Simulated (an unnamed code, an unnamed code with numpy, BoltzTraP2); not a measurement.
# Band extrema and thermoelectric coefficients of SrCaTe2 (invented, alpha-NaFeO2 type), part 2 of 3

How do electrons and holes move in SrCaTe2 (invented, alpha-NaFeO2 type)? Find the band edges, their curvature and the transport coefficients against doping.

unnamed code; DFT LDA, scalar-relativistic, plane waves, PAW.

So far, gap on the ground-state mesh (eV): step 2 (a first look on a coarse mesh) 1.61; step 3 (relaxing cell and atoms, k-mesh 9×9×9, smearing width 0.02 eV) 1.34. The relaxed cell has a = 4.501, c = 22.069 Å (conventional setting).

## Step 6: Band mesh and path

Transport needs the bands over the whole zone. They are solved at fixed density on 18×18×18 points, with empty bands.

The input, input.yaml:

```yaml
crystal:
  lattice:
    - [2.2505731257, 1.299368839, 7.3563117335]
    - [-2.2505731257, 1.299368839, 7.3563117335]
    - [0.0, -2.5987381608, 7.3563116482]
  atoms:
    - { symbol: Ca, position: [1.0, 0.0, 0.0] }
    - { symbol: Sr, position: [0.5, 0.5, 0.5] }
    - { symbol: Te, position: [0.2544799697, 0.2544799697, 0.2544799697] }
    - { symbol: Te, position: [0.7455200303, 0.7455200303, 0.7455200303] }
kpoints:
  mp_grid: { grid: [9, 9, 9] }
  band_path:
    path:
      - [[0.0, 0.0, 0.0], [0.5, 0.5, 0.5], [0.8125338, 0.1874662, 0.5]]
      - [[0.5, -0.1874662, 0.1874662], [0.5, 0.0, 0.0], [0.0, 0.0, 0.0], [0.3437331, -0.3437331, 0.0]]
      - [[0.6562669, 0.0, 0.3437331], [0.5, 0.0, 0.5], [0.0, 0.0, 0.0]]
    npoints: 8
hamiltonian:
  xc: lda
scf:
  occupations: { method: gaussian, width: 0.01 }
  n_extra_bands: 10
output:
  eigenvalues: true
  boltztrap: { nscf_kmesh: [18, 18, 18] }
checkpoint:
  read: start.run
  write: ck
  compress: false
  write_wavefunctions: false
  write_every: 100000
```

Launch:

```
$ dft run input.yaml --threads 2 --pin off --max-ram 5120MiB --backend cpu --events-out ev --progress --plain --runs-dir out
```

Numbers of over 12 decimals in the logs are rounded to 6 here.

What it wrote:

```text
[...]
Crystal: 4 atoms, lattice volume = 129.073 Å³
Basis set: ecut = 420 eV, 2503 PW (Γ), FFT grids on a1−a3, a2−a3, a3
Bands: 36, of which v1, the nominal top of the filled ones, is band 26 counted from 1 (25 counted from 0)
Symmetry: 12 space group operations
[...]
k-points: 85 of 729
[...]
SCF iter   3: F=-18878.295261 eV  HF=-18878.295261 eV  |F-HF|=1.72e-9  |Δ(HF+E_count)|=   1.26e-9  Δρ=7.90e-7  dr2=2.06e-9  ethr=1.30e-11  ⟨swp⟩=1.1  Hψ=6482  notcnv=0
SCF 1 converged in 3 iterations: F = -18878.295261 eV  dr2 = 2.06e-9
[...]
NSCF: frozen V_eff on 59 k-points
[...]
SCF converged after 3 iterations
Free energy (F): -18878.295261 eV
[...]
Internal energy: -18878.295261 eV  (E = F + TS)
E sigma→0 (E₀):  -18878.295261 eV
Fermi energy:    8.137501 eV
[...]
--- Band table (eV; the first three rows and the last of 85) ---
  k-point 0: bands = [... 22 lower, 6.1495, 7.4474, 7.4474, 7.4685, 10.3790, 10.3938, 10.3938, 10.4938, ... 6 higher]
  k-point 1: bands = [... 22 lower, 6.1533, 6.7981, 7.2710, 7.2766, 10.2854, 10.5713, 10.6706, 10.9652, ... 6 higher]
  k-point 2: bands = [... 22 lower, 5.7831, 6.1599, 6.8497, 6.9350, 10.0821, 10.9723, 11.1257, 11.1866, ... 6 higher]
  k-point 84: bands = [... 22 lower, 6.5121, 6.5200, 6.6138, 6.7416, 10.1702, 10.6826, 10.9744, 11.1967, ... 6 higher]
```

Wall time 49 s (2 threads of Arm Neoverse V2, shared host); peak memory 1.3 GiB.

The electronic bands at the labelled points (eV, zero at the Fermi level of the run; v1 is the highest filled band, c1 the lowest empty one):

| point | v4 | v3 | v2 | v1 | c1 | c2 | c3 | c4 |
| --- | --- | --- | --- | --- | --- | --- | --- | --- |
| Γ | -1.99 | -0.69 | -0.69 | -0.67 | 2.24 | 2.26 | 2.26 | 2.36 |
| halfway | -1.85 | -1.49 | -0.96 | -0.96 | 2.25 | 2.46 | 2.46 | 2.65 |
| T | -1.52 | -1.52 | -1.41 | -1.41 | 2.31 | 2.32 | 2.82 | 2.82 |
| halfway | -1.98 | -1.76 | -1.70 | -1.67 | 1.88 | 1.89 | 3.44 | 3.48 |
| H2 | -2.77 | -2.56 | -1.98 | -1.88 | 2.28 | 2.54 | 3.55 | 3.83 |
| jump to H0 | -2.77 | -2.56 | -1.98 | -1.88 | 2.28 | 2.54 | 3.55 | 3.83 |
| halfway | -2.49 | -2.46 | -2.11 | -2.00 | 2.67 | 2.74 | 3.16 | 3.56 |
| L | -2.51 | -2.17 | -1.96 | -1.71 | 1.96 | 1.97 | 3.75 | 3.90 |
| halfway | -2.55 | -1.98 | -1.40 | -1.29 | 1.90 | 2.81 | 3.02 | 3.17 |
| Γ | -1.99 | -0.69 | -0.69 | -0.67 | 2.24 | 2.26 | 2.26 | 2.36 |
| halfway | -2.59 | -2.13 | -1.63 | -1.61 | 2.78 | 2.81 | 3.02 | 3.04 |
| S0 | -2.85 | -2.54 | -2.05 | -1.87 | 2.25 | 3.05 | 3.06 | 3.92 |
| jump to S2 | -2.85 | -2.54 | -2.05 | -1.87 | 2.25 | 3.05 | 3.06 | 3.92 |
| halfway | -2.36 | -2.20 | -1.94 | -1.71 | 1.21 | 3.11 | 3.39 | 3.73 |
| F | -1.99 | -1.98 | -1.69 | -1.65 | 0.64 | 2.96 | 3.07 | 3.64 |
| halfway | -2.35 | -1.85 | -1.46 | -1.46 | 1.96 | 2.33 | 2.97 | 2.97 |
| Γ | -1.99 | -0.69 | -0.69 | -0.67 | 2.24 | 2.26 | 2.26 | 2.36 |

The path shows an indirect gap of 1.31 eV (valence top at Γ, conduction bottom at F). The least direct gap is 2.28 eV.

## Step 7: Curvature at the band edges

The curvature is taken from levels at small steps around each extremum, in 13 directions and at two step lengths.

input.yaml, the sections that differ from step 6:

```yaml
kpoints:
  mp_grid: { grid: [9, 9, 9] }
output:
  eigenvalues: true
  eigenstates:
    kpoints:
      - [0.0, -0.5, -0.5]
      - [0.002865519, -0.502865519, -0.5]
      - [0.001654408, -0.498345592, -0.503308816]
      - [0.009366347, -0.490633653, -0.490633653]
      - [0.003196071, -0.500856385, -0.502339686]
      - [0.000856385, -0.503196071, -0.497660314]
      - [0.008649235, -0.49540322, -0.493376993]
      - [-0.00459678, -0.508649235, -0.506623007]
      [... 98 more points cut here ...]
# crystal, hamiltonian, scf, checkpoint: as in step 6
```

What it wrote:

```text
[...]
Crystal: 4 atoms, lattice volume = 129.073 Å³
Basis set: ecut = 420 eV, 2503 PW (Γ), FFT grids on a1−a3, a2−a3, a3
Bands: 36, of which v1, the nominal top of the filled ones, is band 26 counted from 1 (25 counted from 0)
Symmetry: 12 space group operations
[...]
k-points: 85 of 729
[...]
SCF iter   3: F=-18878.295261 eV  HF=-18878.295261 eV  |F-HF|=1.72e-9  |Δ(HF+E_count)|=   1.26e-9  Δρ=7.90e-7  dr2=2.06e-9  ethr=1.30e-11  ⟨swp⟩=1.1  Hψ=6482  notcnv=0
SCF 1 converged in 3 iterations: F = -18878.295261 eV  dr2 = 2.06e-9
[...]
SCF converged after 3 iterations
Free energy (F): -18878.295261 eV
[...]
Internal energy: -18878.295261 eV  (E = F + TS)
E sigma→0 (E₀):  -18878.295261 eV
Fermi energy:    8.137501 eV
[...]
--- Band table (eV; the first three rows and the last of 85) ---
  k-point 0: bands = [... 22 lower, 6.1495, 7.4474, 7.4474, 7.4685, 10.3790, 10.3938, 10.3938, 10.4938, ... 6 higher]
  k-point 1: bands = [... 22 lower, 6.1533, 6.7981, 7.2710, 7.2766, 10.2854, 10.5713, 10.6706, 10.9652, ... 6 higher]
  k-point 2: bands = [... 22 lower, 5.7831, 6.1599, 6.8497, 6.9350, 10.0821, 10.9723, 11.1257, 11.1866, ... 6 higher]
  k-point 84: bands = [... 22 lower, 6.5121, 6.5200, 6.6138, 6.7416, 10.1702, 10.6826, 10.9744, 11.1967, ... 6 higher]
```

It took 16 s on 2 threads; peak memory 0.54 GiB.

Numbers from this step:

```
gap                             : 1.304 eV
least direct gap at the extrema : 2.283 eV
```

Principal masses from central differences at 0.008 and 0.03 1/Å; none where several bands meet, where no mass tensor could be fitted or where the gap at the point is too small for a parabola; none for the valence maximum, since another band lies close below it and the curvature changes within a few kT or between the two step lengths. Band extrema:

```csv
band,point,k1,k2,k3,valleys in the zone,degeneracy,E - E_VBM (eV),direct gap there (eV),m1 (m_e),m2 (m_e),m3 (m_e),DOS mass of one valley (m_e),conductivity mass (m_e),non-parabolicity (1/eV)
conduction,F,0,-0.5,-0.5,3,1,1.304,2.283,0.231,0.236,1.36,0.42,0.322,-
valence,Γ,0,0,0,1,1,0,2.91,-,-,-,-,-,-
```

Cartesian directions of the cell. Directional masses, by row:

| band | point | branch from the edge | offset from the edge (eV) | m along 100 (m_e) | m along 010 (m_e) | m along 001 (m_e) | m along 110 (m_e) | m along 101 (m_e) | m along 011 (m_e) | m along 111 (m_e) |
| --- | --- | --- | --- | --- | --- | --- | --- | --- | --- | --- |
| conduction | F | 1 | 0 | 0.4 | 0.274 | 0.318 | 0.481 | 0.737 | 0.392 | 1.12 |
| valence | Γ | 1 | 0 | 0.521 | 0.521 | 0.157 | 0.521 | 0.246 | 0.245 | 0.301 |
| valence | Γ | 2 | 0.0211 | 0.606 | 0.613 | 0.536 | 0.61 | 0.584 | 0.487 | 0.669 |
| valence | Γ | 3 | 0.0211 | 0.153 | 0.153 | 0.536 | 0.153 | 0.232 | 0.252 | 0.19 |

Band alignment, in eV, zero at the valence-band maximum:

```csv
,energy (eV)
conduction F,1.30
valence Γ,0.00
valence Γ,-0.02
valence Γ,-0.02
```

The refined gap is 1.304 eV, 34 meV under the value on the ground-state mesh, which misses an extremum. Spin–orbit coupling is left out, and with these heavy atoms it can move the edges and change the masses.

## Step 8: Transport from the interpolated bands

The bands are interpolated by star functions and summed on a fine mesh. With rigid bands and one relaxation time τ, the Seebeck coefficient is free of τ and the conductivities scale with it.

This step: DFT LDA, scalar-relativistic, plane waves, PAW (unnamed code with numpy post-processing).

This step gave:

| Quantity | Value |
| --- | --- |
| hole density-of-states mass at 300 K | 0.724 m_e, all valleys |
| electron density-of-states mass at 300 K | 0.891 m_e, all valleys; rough where light |
| gap used | 1.304 eV |

Rigid bands, constant relaxation time; rows that the mesh does not resolve are left out; y agrees with x. Transport, by row, the first 40 of 48 rows:

```csv
T (K),"doping (cm^-3, + holes)",mu - E_VBM (eV),S x (uV/K),S z (uV/K),sigma/tau x (1/(Ω m s)),sigma/tau z (1/(Ω m s)),kappa_e/tau x (W/(m K s)),kappa_e/tau z (W/(m K s)),S² sigma/tau x (W/(m K² s)),S² sigma/tau z (W/(m K² s)),"R_H, B along z (cm³/C)",Lorenz number (1e-8 V²/K²),conductivity mass (m_e),minority/majority carriers,mean S with tau ~ 1/DOS (uV/K)
300,-1.00e21,1.681,-27.6,-27.8,6.97e19,7.02e19,5.00e14,5.05e14,5.29e10,5.41e10,-0.00539,2.39,0.403,9.10e-31,-14.1
300,-3.00e20,1.479,-59.6,-59.2,2.29e19,2.34e19,1.58e14,1.61e14,8.14e10,8.20e10,-0.018,2.3,0.367,7.40e-27,-36.7
300,-1.00e20,1.385,-111,-111.5,8.04e18,8.21e18,5.10e13,5.19e13,9.91e10,1.02e11,-0.054,2.11,0.348,8.50e-25,-77.5
300,-3.00e19,1.326,-192.4,-193.8,2.49e18,2.52e18,1.45e13,1.47e13,9.21e10,9.47e10,-0.179,1.95,0.338,2.70e-23,-150.8
300,-1.00e19,1.29,-279.6,-281.4,8.38e17,8.46e17,4.72e12,4.76e12,6.55e10,6.70e10,-0.534,1.88,0.335,3.40e-22,-234.4
300,-3.00e18,1.255,-380.5,-382.5,2.53e17,2.54e17,1.40e12,1.41e12,3.66e10,3.72e10,-1.78,1.85,0.334,4.20e-21,-333.9
300,-1.00e18,1.226,-474.4,-476.5,8.43e16,8.48e16,4.66e11,4.69e11,1.90e10,1.92e10,-5.32,1.84,0.334,3.90e-20,-427.3
300,-1.00e17,1.166,-672.4,-674.5,8.44e15,8.48e15,4.65e10,4.68e10,3.81e9,3.86e9,-53.2,1.84,0.333,4.00e-18,-625.1
300,1.00e17,0.1303,697.2,677.7,5.08e15,5.65e15,2.96e10,3.46e10,2.47e9,2.60e9,87.8,1.98,0.534,4.00e-18,595.2
300,1.00e18,0.0704,499.2,480.3,5.08e16,5.63e16,2.96e11,3.45e11,1.27e10,1.30e10,8.78,1.97,0.535,3.90e-20,398.9
300,3.00e18,0.0413,405.5,387.6,1.52e17,1.68e17,8.86e11,1.02e12,2.51e10,2.52e10,2.93,1.97,0.536,4.20e-21,308.7
300,1.00e19,0.0077,304.7,289.9,5.08e17,5.47e17,2.94e12,3.33e12,4.72e10,4.59e10,0.881,1.96,0.541,3.50e-22,218.5
300,3.00e19,-0.0273,216.7,207.5,1.52e18,1.58e18,8.87e12,9.60e12,7.16e10,6.80e10,0.294,1.97,0.548,3.00e-23,150.6
300,1.00e20,-0.0794,129.6,127.2,5.04e18,5.01e18,3.07e13,3.13e13,8.47e10,8.11e10,0.0868,2.05,0.56,1.20e-24,87.7
300,3.00e20,-0.1587,69.6,70.1,1.43e19,1.41e19,9.56e13,9.49e13,6.92e10,6.92e10,0.0283,2.24,0.595,1.80e-26,39.1
300,1.00e21,-0.3154,34.5,34.9,4.02e19,3.99e19,2.87e14,2.86e14,4.79e10,4.86e10,0.00842,2.38,0.703,1.30e-29,12
600,-1.00e21,1.674,-54.7,-55.1,6.87e19,6.95e19,9.43e14,9.59e14,2.05e11,2.11e11,-0.00539,2.29,0.408,5.20e-16,-29.2
600,-3.00e20,1.466,-110.8,-110.1,2.25e19,2.29e19,2.84e14,2.88e14,2.76e11,2.78e11,-0.018,2.1,0.373,9.80e-14,-74.7
600,-1.00e20,1.358,-183.5,-183.4,7.79e18,7.95e18,9.16e13,9.27e13,2.63e11,2.67e11,-0.0541,1.95,0.359,2.40e-12,-140
600,-3.00e19,1.276,-277.9,-278.3,2.38e18,2.42e18,2.68e13,2.71e13,1.84e11,1.88e11,-0.18,1.87,0.353,3.80e-11,-230.5
600,-1.00e19,1.214,-369.7,-370.2,7.98e17,8.12e17,8.87e12,8.95e12,1.09e11,1.11e11,-0.539,1.85,0.351,3.90e-10,-320.9
600,-3.00e18,1.15,-472.5,-473,2.40e17,2.44e17,2.65e12,2.68e12,5.36e10,5.46e10,-1.8,1.84,0.35,4.50e-9,-423.2
600,-1.00e18,1.092,-566.8,-567.4,8.00e16,8.13e16,8.83e11,8.91e11,2.57e10,2.62e10,-5.39,1.83,0.35,4.10e-8,-517.4
600,-1.00e17,0.9729,-765.1,-765.7,8.00e15,8.14e15,8.84e10,8.91e10,4.69e9,4.77e9,-53.9,1.84,0.35,4.10e-6,-715.6
600,1.00e17,0.3311,790.7,785.6,4.86e15,4.94e15,5.30e10,5.55e10,3.04e9,3.05e9,86.9,1.84,0.576,4.10e-6,719.8
600,1.00e18,0.2119,592.4,587.3,4.86e16,4.94e16,5.29e11,5.54e11,1.71e10,1.70e10,8.69,1.83,0.576,4.10e-8,521.7
600,3.00e18,0.1546,497.9,493,1.46e17,1.48e17,1.59e12,1.66e12,3.62e10,3.60e10,2.9,1.83,0.577,4.50e-9,427.8
600,1.00e19,0.0909,395,390.5,4.85e17,4.92e17,5.30e12,5.52e12,7.57e10,7.49e10,0.869,1.84,0.578,3.90e-10,326.7
600,3.00e19,0.0298,302.4,298.9,1.45e18,1.46e18,1.60e13,1.65e13,1.33e11,1.30e11,0.289,1.85,0.582,4.00e-11,238.3
600,1.00e20,-0.0468,205.4,204,4.76e18,4.74e18,5.41e13,5.49e13,2.01e11,1.97e11,0.0863,1.91,0.593,2.70e-12,149.9
600,3.00e20,-0.1408,128.1,128.3,1.36e19,1.35e19,1.66e14,1.65e14,2.23e11,2.22e11,0.0285,2.04,0.624,1.50e-13,80.4
600,1.00e21,-0.3046,68.8,69.1,3.91e19,3.89e19,5.28e14,5.24e14,1.85e11,1.86e11,0.00851,2.25,0.722,1.90e-15,27.4
900,-1.00e21,1.663,-80.7,-81,6.75e19,6.84e19,1.33e15,1.35e15,4.40e11,4.50e11,-0.0054,2.19,0.415,6.30e-11,-45.9
900,-3.00e20,1.443,-150.7,-150.3,2.20e19,2.23e19,3.93e14,4.00e14,4.99e11,5.04e11,-0.0181,1.99,0.383,3.60e-9,-107.5
900,-1.00e20,1.316,-232.2,-231.8,7.55e18,7.68e18,1.28e14,1.30e14,4.07e11,4.13e11,-0.0542,1.89,0.371,5.50e-8,-184.2
900,-3.00e19,1.207,-330.7,-330.5,2.29e18,2.33e18,3.80e13,3.86e13,2.51e11,2.55e11,-0.18,1.84,0.367,7.50e-7,-280.4
900,-1.00e19,1.117,-423.8,-423.6,7.67e17,7.81e17,1.26e13,1.28e13,1.38e11,1.40e11,-0.541,1.83,0.365,7.20e-6,-372.8
900,-3.00e18,1.022,-526.9,-526.8,2.30e17,2.35e17,3.82e12,3.87e12,6.40e10,6.51e10,-1.8,1.84,0.365,8.20e-5,-475.7
900,-1.00e18,0.9367,-620.6,-620.5,7.69e16,7.83e16,1.37e12,1.39e12,2.96e10,3.01e10,-5.4,1.97,0.364,7.40e-4,-569.5
900,-1.00e17,0.763,-744.5,-745.5,8.53e15,8.68e15,1.11e12,1.11e12,4.73e9,4.82e9,-45.3,14.4,-,0.065,-713.1
```

Mean of the diagonal. Table of Seebeck coefficient by p-type doping:

| p-type doping (cm^-3) | 300 K (μV/K) | 600 K (μV/K) | 900 K (μV/K) |
| --- | --- | --- | --- |
| 1.0e17 | 691 | 789 | 652 |
| 1.0e18 | 493 | 591 | 645 |
| 3.0e18 | 400 | 496 | 553 |
| 1.0e19 | 300 | 394 | 450 |
| 3.0e19 | 214 | 301 | 356 |
| 1.0e20 | 129 | 205 | 257 |
| 3.0e20 | 69.7 | 128 | 174 |
| 1.0e21 | 34.7 | 68.9 | 101 |

The density of states has structure finer than the step of the table below, so its rows give means over 0.1 eV, whole bins alone (the curve runs from -1.5 to 2.8 eV). Peaks (eV: height): -1.30: 14.9.

Table of density of states by energy, zero at the valence-band maximum; means over each step:

energy (eV), density of states (states/eV/cell) and a bar:
```
     -1.4        6.8 ################
     -1.3       13.1 ##############################
     -1.2        9.9 #######################
     -1.1        7.8 ##################
     -1.0        6.4 ###############
     -0.9        4.1 #########
     -0.8        3.0 #######
     -0.7        2.3 #####
     -0.6        1.7 ####
     -0.5        1.3 ###
     -0.4        1.0 ##
     -0.3        0.7 ##
     -0.2        0.5 #
     -0.1        0.3 #
      0.0        0.0 
      0.1        0.0 
      0.2        0.0 
      0.3        0.0 
      0.4        0.0 
      0.5        0.0 
      0.6        0.0 
      0.7        0.0 
      0.8        0.0 
      0.9        0.0 
      1.0        0.0 
      1.1        0.0 
      1.2        0.0 
      1.3        0.0 
      1.4        0.2 #
      1.5        0.4 #
      1.6        0.5 #
      1.7        0.6 #
      1.8        0.7 ##
      1.9        0.8 ##
      2.0        0.9 ##
      2.1        1.0 ##
      2.2        1.1 ###
      2.3        1.2 ###
      2.4        1.4 ###
      2.5        1.6 ####
      2.6        1.7 ####
      2.7        2.0 ####
```

Settings: bands on 18×18×18 points, 3248 star functions (5 a point), sums on 120×120×120; no shift of the gap.

The thermal density-of-states mass of electrons, 0.89 mₑ, agrees with 0.87 mₑ from the curvature and the valley count.

(Part 2 of 3 ends here.)

[Launcher and loader lines and one remark on files are left out of these logs.]

[Logs are printed without paths, hosts, clocks, repeated set-up lines and the standing remarks that a program may print on its own settings, such as how far it seeks lower states.]

[Hosts, paths, dates, database ids (printed as entryN), source tags and the programs' standing remarks are cut or masked in the printed files.]
